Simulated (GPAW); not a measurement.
## A Pb chain with one Co atom in line: relaxation, then transmission at several levels

Aim: the conductance of a Pb chain with one Co atom in line after relaxation, and whether geometry, basis or functional moves it most.

Calculated with GPAW 26.7.0; GPAW LCAO, PAW setups; relaxation of the junction within the symmetry of its start, lead ends held, in the first sound run; inputs show where later runs differ.

## Step 1: Starting point

The cell holds 13 atoms: 12 Pb and 1 Co. Cell: a = 9.000 Å, b = 9.000 Å, c = 36.869 Å, α = 90.0°, β = 90.0°, γ = 90.0°. Regions: left lead, 6 atoms (6 Pb); channel, 1 atom (1 Co); right lead, 6 atoms (6 Pb). Vacuum lies along a and b. The structure is stacked along c, and the current runs across the ab planes.

## Step 2: Relaxation

Transmission follows bond lengths closely, so the atoms between the held lead ends are relaxed first, within whatever symmetry the start has.

The input, run.py:

```python
import json
from ase import Atoms
from ase.constraints import FixAtoms
from ase.optimize import BFGS
from gpaw import GPAW, FermiDirac

device = Atoms(
    ['Pb', 'Pb', 'Pb', 'Pb', 'Pb', 'Pb', 'Co', 'Pb', 'Pb', 'Pb', 'Pb', 'Pb', 'Pb'],
    positions=[
        [4.50000, 4.50000, 1.45000],
        [4.50000, 4.50000, 4.35000],
        [4.50000, 4.50000, 7.25000],
        [4.50000, 4.50000, 10.15000],
        [4.50000, 4.50000, 13.05000],
        [4.50000, 4.50000, 15.95000],
        [4.50000, 4.50000, 18.43450],
        [4.50000, 4.50000, 20.91900],
        [4.50000, 4.50000, 23.81900],
        [4.50000, 4.50000, 26.71900],
        [4.50000, 4.50000, 29.61900],
        [4.50000, 4.50000, 32.51900],
        [4.50000, 4.50000, 35.41900]],
    cell=[[9.0, 0.0, 0.0], [0.0, 9.0, 0.0], [0.0, 0.0, 36.869]],
    pbc=True,
    magmoms=[0.0, 0.0, 0.0, 0.0, 0.0, 0.0, 2.0, 0.0, 0.0, 0.0, 0.0, 0.0, 0.0])

device.set_constraint(FixAtoms([0, 1, 2, 3, 4, 8, 9, 10, 11, 12]))
device.calc = GPAW(mode='lcao', basis='dzp', xc='PBE', h=0.18,
                   kpts={'size': (1, 1, 2), 'gamma': True},
                   symmetry={'tolerance': 1e-3, 'extra_ids': [1, 1, 1, 1, 1, 0, 0, 0, 1, 1, 1, 1, 1]},
                   occupations=FermiDirac(0.1), maxiter=250,
                   mixer=dict(beta=0.05, nmaxold=8, weight=100.0),
                   convergence=dict(density=0.0001), txt='relax.txt')
path = []
opt = BFGS(device, maxstep=0.15)
opt.attach(lambda: path.append((device.get_potential_energy(), device.positions.tolist(), device.get_forces().tolist())))
relaxed = bool(opt.run(fmax=0.05, steps=50))
json.dump(dict(relaxed=relaxed, path=path, positions=device.positions.tolist(), moments=device.get_magnetic_moments().tolist(),
               forces=device.get_forces(apply_constraint=False).tolist()), open('result.json', 'w'))
```

Launch:

```bash
$ OMP_NUM_THREADS=1 OPENBLAS_NUM_THREADS=1 python run.py
```

Log:

```text
Step          Energy          fmax
BFGS:    0      -28.535010        0.336143
BFGS:    1      -28.538078        0.285702
BFGS:    2      -28.545391        0.014914
```

Elapsed: 18 min, on 1 thread of Arm Neoverse V1, shared host; peak memory 2 GiB.

Step by step:

| step | energy less that of the first step (eV) | largest force (eV/Å) |
| --- | --- | --- |
| 1 | 0.0000 | 0.3361 |
| 2 | -0.0033 | 0.2857 |
| 3 | -0.0102 | 0.0149 |

The atoms that moved most (Å):

| atom | dx | dy | dz | length |
| --- | --- | --- | --- | --- |
| Pb8 | 0.000 | 0.000 | 0.032 | 0.032 |
| Pb6 | 0.000 | 0.000 | -0.032 | 0.032 |

Numbers from this step:

```
sum of the site moments : 1.602 μB
```

Site moment by atom:

| atom | site moment (μB) |
| --- | --- |
| Pb1 | -0.02 |
| Pb2 | 0.04 |
| Pb3 | -0.03 |
| Pb4 | -0.01 |
| Pb5 | 0.06 |
| Pb6 | -0.12 |
| Co7 | 1.78 |
| Pb8 | -0.12 |
| Pb9 | 0.06 |
| Pb10 | -0.01 |
| Pb11 | -0.03 |
| Pb12 | 0.04 |
| Pb13 | -0.02 |

The relaxation lowered the energy of the cell by 0.0102 eV (energies extrapolated to zero smearing; the optimiser's log prints free energies). The largest force left on a free atom is 0.015 eV/Å.

## Step 3: GPAW, dzp

Localised orbitals split the wire into layers that couple to their neighbours alone, which is what the Green's function method needs; double zeta with polarisation is the usual level for numbers.

This step: GPAW LCAO, PAW setups; Landauer transmission from Green's functions with principal layers (ASE), zero bias (GPAW 26.7.0).

The input, run.py:

```python
import json
import numpy as np
from ase import Atoms
from ase.transport.calculators import TransportCalculator
from gpaw import GPAW, FermiDirac
from gpaw.lcao.tools import get_lcao_hamiltonian
from scipy.linalg import eigh

# The junction with lead layers at both ends, along the third cell vector
device = Atoms(
    ['Pb', 'Pb', 'Pb', 'Pb', 'Pb', 'Pb', 'Co', 'Pb', 'Pb', 'Pb', 'Pb', 'Pb', 'Pb'],
    positions=[
        [4.50000, 4.50000, 1.45000],
        [4.50000, 4.50000, 4.35000],
        [4.50000, 4.50000, 7.25000],
        [4.50000, 4.50000, 10.15000],
        [4.50000, 4.50000, 13.05000],
        [4.50000, 4.50000, 15.91800],
        [4.50000, 4.50000, 18.43450],
        [4.50000, 4.50000, 20.95100],
        [4.50000, 4.50000, 23.81900],
        [4.50000, 4.50000, 26.71900],
        [4.50000, 4.50000, 29.61900],
        [4.50000, 4.50000, 32.51900],
        [4.50000, 4.50000, 35.41900]],
    cell=[[9.0, 0.0, 0.0], [0.0, 9.0, 0.0], [0.0, 0.0, 36.869]],
    pbc=True,
    magmoms=[0.0, 0.0, 0.0, 0.0, 0.0, 0.0, 2.0, 0.0, 0.0, 0.0, 0.0, 0.0, 0.0])

# One principal layer of the lead: the first 3 atoms of the device
lead = Atoms(
    ['Pb', 'Pb', 'Pb'],
    positions=[
        [4.50000, 4.50000, 1.45000],
        [4.50000, 4.50000, 4.35000],
        [4.50000, 4.50000, 7.25000]],
    cell=[[9.0, 0.0, 0.0], [0.0, 9.0, 0.0], [0.0, 0.0, 8.7]],
    pbc=True,
    magmoms=[0.0, 0.0, 0.0])

settings = dict(mode='lcao', basis='dzp', xc='PBE', h=0.18,
                occupations=FermiDirac(0.1), maxiter=250,
                mixer=dict(beta=0.05, nmaxold=8, weight=100.0),
                convergence=dict(density=0.0001))
energies = np.arange(-2, 2 + 1e-9, 0.025)
eta = 0.0001
n1, n2 = 1, 1
# k and -k transmit alike, so half of the mesh across the current serves
mesh = [(i, j) for i in range(n1) for j in range(n2) if (i, j) <= (-i % n1, -j % n2)]
weights = np.array([1 if (i, j) == (-i % n1, -j % n2) else 2 for i, j in mesh]) / (n1 * n2)

# [... helper functions left out ...]
fermi_lead = ground_state(lead, (1, 1, 13), 'lead.txt')
fermi_device = ground_state(device, (1, 1, 2), 'device.txt')
# [... loop over the mesh left out, but for ...]
        # Shift the lead onto the potential of the device's first layer
        shift = ((H[:, 0, 0] - H0[:, 0, 0]) / S0[0, 0]).real.mean()
# [...]
kT = 8.617333e-5 * 300
bias = [0.1, 0.2, 0.5, 1.0, 1.5, 2.0]
# [... integrals and printing left out ...]
```

Log:

```text
basis functions: device 291, principal layer 69
Fermi level: lead -2.5492 eV, device -2.5378 eV; lead shifted by -0.0143 eV
largest coupling past the next layer 2.76e-08 eV, largest misfit of the first layer 0.096 eV
  E-E_F (eV)   T up        T down      [channel counts left out]
    -2.000    9.7299e-01  9.9099e-01
    -1.975    9.7913e-01  9.8660e-01
    -1.950    9.8413e-01  9.8161e-01
    -1.925    9.8813e-01  9.7616e-01
    -1.900    9.9129e-01  9.7037e-01
    -1.875    9.9374e-01  9.6431e-01
    -1.850    9.9559e-01  9.5809e-01
    -1.825    9.9694e-01  9.5175e-01
    -1.800    9.9788e-01  9.4536e-01
    -1.775    9.9849e-01  9.3897e-01
    -1.750    9.9886e-01  9.3260e-01
    -1.725    9.9905e-01  9.2630e-01
    -1.700    9.9912e-01  9.2008e-01
    -1.675    9.9912e-01  9.1398e-01
    -1.650    9.9910e-01  9.0800e-01
    -1.625    9.9909e-01  9.0217e-01
[...]
1.825    1.6456e+00  1.6531e+00
     1.850    1.6297e+00  1.6563e+00
     1.875    1.6146e+00  1.6578e+00
     1.900    1.6002e+00  1.6573e+00
     1.925    1.5865e+00  1.6546e+00
     1.950    1.5734e+00  1.6495e+00
     1.975    1.5607e+00  1.6420e+00
     2.000    1.5484e+00  1.6321e+00
conductance at 300 K: 1.7449 G0 a cell; thermopower -2.384 uV/K
current from the zero-bias T(E) at 0.1 V: 13.567 uA
current from the zero-bias T(E) at 0.2 V: 27.408 uA
current from the zero-bias T(E) at 0.5 V: 72.294 uA
current from the zero-bias T(E) at 1.0 V: 152.45 uA
current from the zero-bias T(E) at 1.5 V: 221.25 uA
current from the zero-bias T(E) at 2.0 V: 276.35 uA
```

It took 9.2 min on 1 thread; peak memory 2.2 GiB.

Numbers from this step:

```
conductance                                    : 1.745 G₀
thermopower                                    : -2.384 μV/K
largest coupling past the next principal layer : 2.76e-8 eV
largest misfit of the first principal layer    : 0.09575 eV
shift that aligns the lead                     : -0.01430 eV
basis functions of the junction                : 291
basis functions of a principal layer           : 69
transmission at the Fermi level, spin up       : 1.261
transmission at the Fermi level, spin down     : 2.195
```

Each spin. The transmission, zone mean by energy, zero at the Fermi level:

| energy (eV) | T, spin up | T, spin down |
| --- | --- | --- |
| -2.000 | 0.973 | 0.991 |
| -1.800 | 0.998 | 0.945 |
| -1.600 | 0.999 | 0.896 |
| -1.400 | 0.920 | 0.857 |
| -1.200 | 0.633 | 0.827 |
| -1.000 | 0.798 | 0.806 |
| -0.800 | 0.821 | 0.789 |
| -0.600 | 1.03 | 2.34 |
| -0.400 | 1.25 | 2.58 |
| -0.325 | 1.26 | 2.80 |
| -0.200 | 1.22 | 2.58 |
| 0.000 | 1.26 | 2.19 |
| 0.200 | 1.55 | 2.58 |
| 0.325 | 1.76 | 2.70 |
| 0.400 | 1.82 | 2.67 |
| 0.425 | 1.82 | 2.66 |
| 0.600 | 1.73 | 2.59 |
| 0.800 | 1.61 | 2.53 |
| 1.000 | 1.66 | 2.28 |
| 1.200 | 1.82 | 1.88 |
| 1.400 | 1.90 | 1.63 |
| 1.600 | 1.81 | 1.60 |
| 1.800 | 1.66 | 1.65 |
| 2.000 | 1.55 | 1.63 |

Not self-consistent under bias; the bias window is split evenly. Current through one cell, from the zero-bias transmission against bias:

| bias (V) | current through one cell, from the zero-bias transmission (μA) |
| --- | --- |
| 0.100 | 13.6 |
| 0.200 | 27.4 |
| 0.500 | 72.3 |
| 1.000 | 152 |
| 1.500 | 221 |
| 2.000 | 276 |

Transmission of the three most open eigenchannels against energy, zero at the Fermi level:

| energy (eV) | channel 1 up | channel 2 up | channel 3 up | channel 1 down | channel 2 down | channel 3 down |
| --- | --- | --- | --- | --- | --- | --- |
| -2.000 | 0.973 | 0 | 0 | 0.991 | 0 | 0 |
| -1.800 | 0.998 | 0 | 0 | 0.945 | 0 | 0 |
| -1.600 | 0.999 | 0 | 0 | 0.896 | 0 | 0 |
| -1.400 | 0.920 | 0 | 0 | 0.857 | 0 | 0 |
| -1.200 | 0.633 | 0 | 0 | 0.827 | 0 | 0 |
| -1.000 | 0.798 | 0 | 0 | 0.806 | 0 | 0 |
| -0.800 | 0.821 | 0 | 0 | 0.789 | 7.0e-11 | 7.0e-11 |
| -0.600 | 0.826 | 0.104 | 0.104 | 0.784 | 0.784 | 0.776 |
| -0.400 | 0.827 | 0.213 | 0.213 | 0.903 | 0.903 | 0.773 |
| -0.200 | 0.826 | 0.195 | 0.195 | 0.927 | 0.927 | 0.729 |
| 0.000 | 0.825 | 0.218 | 0.218 | 0.735 | 0.735 | 0.724 |
| 0.200 | 0.823 | 0.362 | 0.362 | 0.934 | 0.934 | 0.712 |
| 0.400 | 0.820 | 0.499 | 0.499 | 0.985 | 0.985 | 0.700 |
| 0.600 | 0.818 | 0.458 | 0.458 | 0.950 | 0.950 | 0.689 |
| 0.800 | 0.816 | 0.399 | 0.399 | 0.927 | 0.927 | 0.680 |
| 1.000 | 0.815 | 0.422 | 0.422 | 0.803 | 0.803 | 0.673 |
| 1.200 | 0.815 | 0.5 | 0.5 | 0.669 | 0.603 | 0.603 |
| 1.400 | 0.817 | 0.541 | 0.541 | 0.668 | 0.483 | 0.483 |
| 1.600 | 0.818 | 0.497 | 0.497 | 0.671 | 0.463 | 0.463 |
| 1.800 | 0.821 | 0.421 | 0.421 | 0.677 | 0.486 | 0.486 |
| 2.000 | 0.824 | 0.362 | 0.362 | 0.686 | 0.473 | 0.473 |

Couplings past the next layer reach 2.8e-8 eV, small enough to drop; the matrix elements of the cell's first layer differ from the bulk lead's by up to 0.096 eV. That layer keeps its own values in the calculation, and only beyond it is the lead taken as perfect. The Fermi levels of lead and junction count from different zeros of potential, one for each periodic cell; with both set to zero, the small remaining shift is what aligns them. Without spin-orbit coupling, which is large for these atoms, channel counts and T are those of the scalar-relativistic bands. By hand: G = 1.745 × 77.48 μS = 135 μS, a resistance of 7.40 kΩ; at 0.1 V a linear junction would pass 13.5 μA, and the integral over the bias window gives 13.6 μA. Mott's formula, S = -(π²/3)(k_B²T/e) d ln T/dE, has the prefactor 7.33 μV/K·eV at 300 K; T = 1.717 at -0.025 eV and 1.748 at 0.025 eV give a slope of 0.358 per eV and S = -2.62 μV/K, beside -2.38 μV/K from the thermal integral, which interpolates the same grid.

## Step 4: Single-zeta polarised basis

The second zeta is dropped, the polarisation orbitals stay.

Edit run.py of step 3 so:

```diff
@@ -40,3 +40,3 @@
 
-settings = dict(mode='lcao', basis='dzp', xc='PBE', h=0.18,
+settings = dict(mode='lcao', basis='szp(dzp)', xc='PBE', h=0.18,
                 occupations=FermiDirac(0.1), maxiter=250,
```

Log:

```text
basis functions: device 177, principal layer 42
Fermi level: lead -2.7188 eV, device -2.6595 eV; lead shifted by -0.0129 eV
largest coupling past the next layer 2.75e-08 eV, largest misfit of the first layer 0.103 eV
  E-E_F (eV)   T up        T down      [channel counts left out]
    -2.000    9.5516e-01  9.9896e-01
    -1.975    9.6518e-01  9.9810e-01
    -1.950    9.7339e-01  9.9587e-01
    -1.925    9.8003e-01  9.9255e-01
    -1.900    9.8532e-01  9.8834e-01
    -1.875    9.8945e-01  9.8345e-01
    -1.850    9.9262e-01  9.7802e-01
    -1.825    9.9496e-01  9.7219e-01
    -1.800    9.9661e-01  9.6608e-01
    -1.775    9.9772e-01  9.5977e-01
    -1.750    9.9841e-01  9.5334e-01
    -1.725    9.9877e-01  9.4686e-01
    -1.700    9.9893e-01  9.4038e-01
    -1.675    9.9894e-01  9.3394e-01
    -1.650    9.9881e-01  9.2758e-01
    -1.625    9.9819e-01  9.2133e-01
[...]
1.825    1.6730e+00  1.6765e+00
     1.850    1.6524e+00  1.6806e+00
     1.875    1.6327e+00  1.6831e+00
     1.900    1.6137e+00  1.6836e+00
     1.925    1.5956e+00  1.6819e+00
     1.950    1.5782e+00  1.6777e+00
     1.975    1.5615e+00  1.6708e+00
     2.000    1.5454e+00  1.6612e+00
conductance at 300 K: 1.574 G0 a cell; thermopower -2.574 uV/K
current from the zero-bias T(E) at 0.1 V: 12.244 uA
current from the zero-bias T(E) at 0.2 V: 24.777 uA
current from the zero-bias T(E) at 0.5 V: 66.413 uA
current from the zero-bias T(E) at 1.0 V: 147.56 uA
current from the zero-bias T(E) at 1.5 V: 219.46 uA
current from the zero-bias T(E) at 2.0 V: 277.04 uA
```

The job ended after 11 min (1 thread; peak memory 2.1 GiB).

Numbers from this step:

| Item | Value |
| --- | --- |
| conductance | 1.574 G₀ |
| thermopower | -2.574 μV/K |
| largest coupling past the next principal layer | 2.75e-8 eV |
| largest misfit of the first principal layer | 0.1034 eV |
| shift that aligns the lead | -0.01292 eV |
| basis functions of the junction | 177 |
| basis functions of a principal layer | 42 |
| transmission at the Fermi level, spin up | 1.247 |
| transmission at the Fermi level, spin down | 1.866 |

Each spin. The transmission, zone mean by energy, zero at the Fermi level:

| energy (eV) | T, spin up | T, spin down |
| --- | --- | --- |
| -2.000 | 0.955 | 0.999 |
| -1.800 | 0.997 | 0.966 |
| -1.600 | 0.995 | 0.915 |
| -1.400 | 0.901 | 0.872 |
| -1.200 | 0.909 | 0.841 |
| -1.000 | 0.896 | 0.818 |
| -0.800 | 0.883 | 0.800 |
| -0.600 | 1.09 | 2.62 |
| -0.400 | 1.28 | 2.76 |
| -0.325 | 1.26 | 2.91 |
| -0.200 | 1.20 | 2.31 |
| 0.000 | 1.25 | 1.87 |
| 0.200 | 1.56 | 2.31 |
| 0.400 | 1.87 | 2.68 |
| 0.450 | 1.88 | 2.69 |
| 0.600 | 1.79 | 2.67 |
| 0.800 | 1.64 | 2.65 |
| 1.000 | 1.68 | 2.47 |
| 1.200 | 1.84 | 2.03 |
| 1.400 | 1.95 | 1.71 |
| 1.425 | 1.95 | 1.68 |
| 1.600 | 1.87 | 1.63 |
| 1.800 | 1.69 | 1.67 |
| 2.000 | 1.55 | 1.66 |

Not self-consistent under bias; the bias window is split evenly. The current through one cell, from the zero-bias transmission by bias:

| bias (V) | current through one cell, from the zero-bias transmission (μA) |
| --- | --- |
| 0.100 | 12.2 |
| 0.200 | 24.8 |
| 0.500 | 66.4 |
| 1.000 | 148 |
| 1.500 | 219 |
| 2.000 | 277 |

Transmission of the three most open eigenchannels against energy, zero at the Fermi level:

| energy (eV) | channel 1 up | channel 2 up | channel 3 up | channel 1 down | channel 2 down | channel 3 down |
| --- | --- | --- | --- | --- | --- | --- |
| -2.000 | 0.955 | 0 | 0 | 0.999 | 0 | 0 |
| -1.800 | 0.997 | 0 | 0 | 0.966 | 0 | 0 |
| -1.600 | 0.995 | 0 | 0 | 0.915 | 0 | 0 |
| -1.400 | 0.901 | 0 | 0 | 0.872 | 0 | 0 |
| -1.200 | 0.909 | 0 | 0 | 0.841 | 0 | 0 |
| -1.000 | 0.896 | 0 | 0 | 0.818 | 0 | 0 |
| -0.800 | 0.883 | 0 | 0 | 0.800 | 7.3e-11 | 7.3e-11 |
| -0.600 | 0.873 | 0.110 | 0.110 | 0.917 | 0.917 | 0.788 |
| -0.400 | 0.866 | 0.209 | 0.209 | 0.983 | 0.983 | 0.795 |
| -0.200 | 0.860 | 0.172 | 0.172 | 0.798 | 0.798 | 0.715 |
| 0.000 | 0.855 | 0.196 | 0.196 | 0.718 | 0.574 | 0.574 |
| 0.200 | 0.851 | 0.352 | 0.352 | 0.800 | 0.800 | 0.706 |
| 0.400 | 0.847 | 0.513 | 0.513 | 0.993 | 0.993 | 0.693 |
| 0.600 | 0.843 | 0.472 | 0.472 | 0.995 | 0.995 | 0.681 |
| 0.800 | 0.840 | 0.402 | 0.402 | 0.987 | 0.987 | 0.672 |
| 1.000 | 0.838 | 0.420 | 0.420 | 0.901 | 0.901 | 0.666 |
| 1.200 | 0.836 | 0.504 | 0.504 | 0.682 | 0.682 | 0.664 |
| 1.400 | 0.835 | 0.560 | 0.560 | 0.665 | 0.520 | 0.520 |
| 1.600 | 0.834 | 0.519 | 0.519 | 0.670 | 0.479 | 0.479 |
| 1.800 | 0.834 | 0.430 | 0.430 | 0.678 | 0.497 | 0.497 |
| 2.000 | 0.833 | 0.356 | 0.356 | 0.689 | 0.486 | 0.486 |

Site moment by atom:

| atom | site moment (μB) |
| --- | --- |
| Pb1 | -0.02 |
| Pb2 | 0.04 |
| Pb3 | -0.04 |
| Pb4 | -0.01 |
| Pb5 | 0.07 |
| Pb6 | -0.15 |
| Co7 | 2.02 |
| Pb8 | -0.15 |
| Pb9 | 0.07 |
| Pb10 | -0.01 |
| Pb11 | -0.04 |
| Pb12 | 0.04 |
| Pb13 | -0.02 |

The conductance, 1.57 G₀, lies 10 % below that of the dzp run.

## Step 5: Minimal basis

The minimal basis is the cheapest rung: no second zeta and no polarisation.

Edit run.py of step 4 so:

```diff
@@ -40,3 +40,3 @@
 
-settings = dict(mode='lcao', basis='szp(dzp)', xc='PBE', h=0.18,
+settings = dict(mode='lcao', basis='sz(dzp)', xc='PBE', h=0.18,
                 occupations=FermiDirac(0.1), maxiter=250,
```

Log:

```text
basis functions: device 114, principal layer 27
Fermi level: lead -2.6065 eV, device -2.5334 eV; lead shifted by -0.0105 eV
largest coupling past the next layer 2.77e-08 eV, largest misfit of the first layer 0.087 eV
  E-E_F (eV)   T up        T down      [channel counts left out]
    -2.000    9.7978e-01  9.9364e-01
    -1.975    9.8541e-01  9.8986e-01
    -1.950    9.8982e-01  9.8543e-01
[...]
1.975    1.4222e+00  1.5312e+00
     2.000    1.4048e+00  1.5251e+00
conductance at 300 K: 1.3845 G0 a cell; thermopower -1.738 uV/K
current from the zero-bias T(E) at 0.1 V: 10.763 uA
current from the zero-bias T(E) at 0.2 V: 21.743 uA
current from the zero-bias T(E) at 0.5 V: 58.054 uA
current from the zero-bias T(E) at 1.0 V: 132.5 uA
current from the zero-bias T(E) at 1.5 V: 207.84 uA
current from the zero-bias T(E) at 2.0 V: 265.21 uA
```

The job ended after 4.4 min (1 thread; peak memory 2 GiB).

This step gave:

| Item | Value |
| --- | --- |
| conductance | 1.384 G₀ |
| thermopower | -1.738 μV/K |
| largest coupling past the next principal layer | 2.77e-8 eV |
| largest misfit of the first principal layer | 0.08704 eV |
| shift that aligns the lead | -0.01046 eV |
| basis functions of the junction | 114 |
| basis functions of a principal layer | 27 |
| transmission at the Fermi level, spin up | 1.184 |
| transmission at the Fermi level, spin down | 1.559 |

The conductance, 1.38 G₀, lies 21 % below that of the dzp run.

## Step 6: revPBE in the dzp basis: xc = "revPBE"

Back in the dzp basis, the functional changes from PBE to revPBE, to set the spread between functionals beside that between bases.

Edit run.py of step 5 so:

```diff
@@ -40,3 +40,3 @@
 
-settings = dict(mode='lcao', basis='sz(dzp)', xc='PBE', h=0.18,
+settings = dict(mode='lcao', basis='dzp', xc='revPBE', h=0.18,
                 occupations=FermiDirac(0.1), maxiter=250,
```

Log:

```text
basis functions: device 291, principal layer 69
Fermi level: lead -2.4495 eV, device -2.4333 eV; lead shifted by -0.0190 eV
largest coupling past the next layer 2.73e-08 eV, largest misfit of the first layer 0.179 eV
  E-E_F (eV)   T up        T down      [channel counts left out]
    -2.000    9.6807e-01  9.8685e-01
    -1.975    9.7432e-01  9.8147e-01
    -1.950    9.7949e-01  9.7554e-01
[...]
1.975    1.6882e+00  1.6783e+00
     2.000    1.6731e+00  1.6708e+00
conductance at 300 K: 1.2376 G0 a cell; thermopower -4.22 uV/K
current from the zero-bias T(E) at 0.1 V: 9.6457 uA
current from the zero-bias T(E) at 0.2 V: 19.638 uA
current from the zero-bias T(E) at 0.5 V: 55.231 uA
current from the zero-bias T(E) at 1.0 V: 132.43 uA
current from the zero-bias T(E) at 1.5 V: 202.3 uA
current from the zero-bias T(E) at 2.0 V: 256.8 uA
```

Elapsed: 7.6 min, on 1 thread; peak memory 2.2 GiB.

This step gave:

```
conductance                                    : 1.238 G₀
thermopower                                    : -4.220 μV/K
largest coupling past the next principal layer : 2.73e-8 eV
largest misfit of the first principal layer    : 0.1792 eV
shift that aligns the lead                     : -0.01897 eV
basis functions of the junction                : 291
basis functions of a principal layer           : 69
transmission at the Fermi level, spin up       : 0.9799
transmission at the Fermi level, spin down     : 1.456
```

The conductance, 1.24 G₀, lies 29 % below that of the dzp run.

(Part 1 of 2 ends here.)

[Logs are printed without paths, hosts, clocks, repeated set-up lines and the standing remarks that a program may print on its own settings, such as how far it seeks lower states.]

[Hosts, paths, dates, database ids (printed as entryN), source tags and the programs' standing remarks are cut or masked in the printed files.]
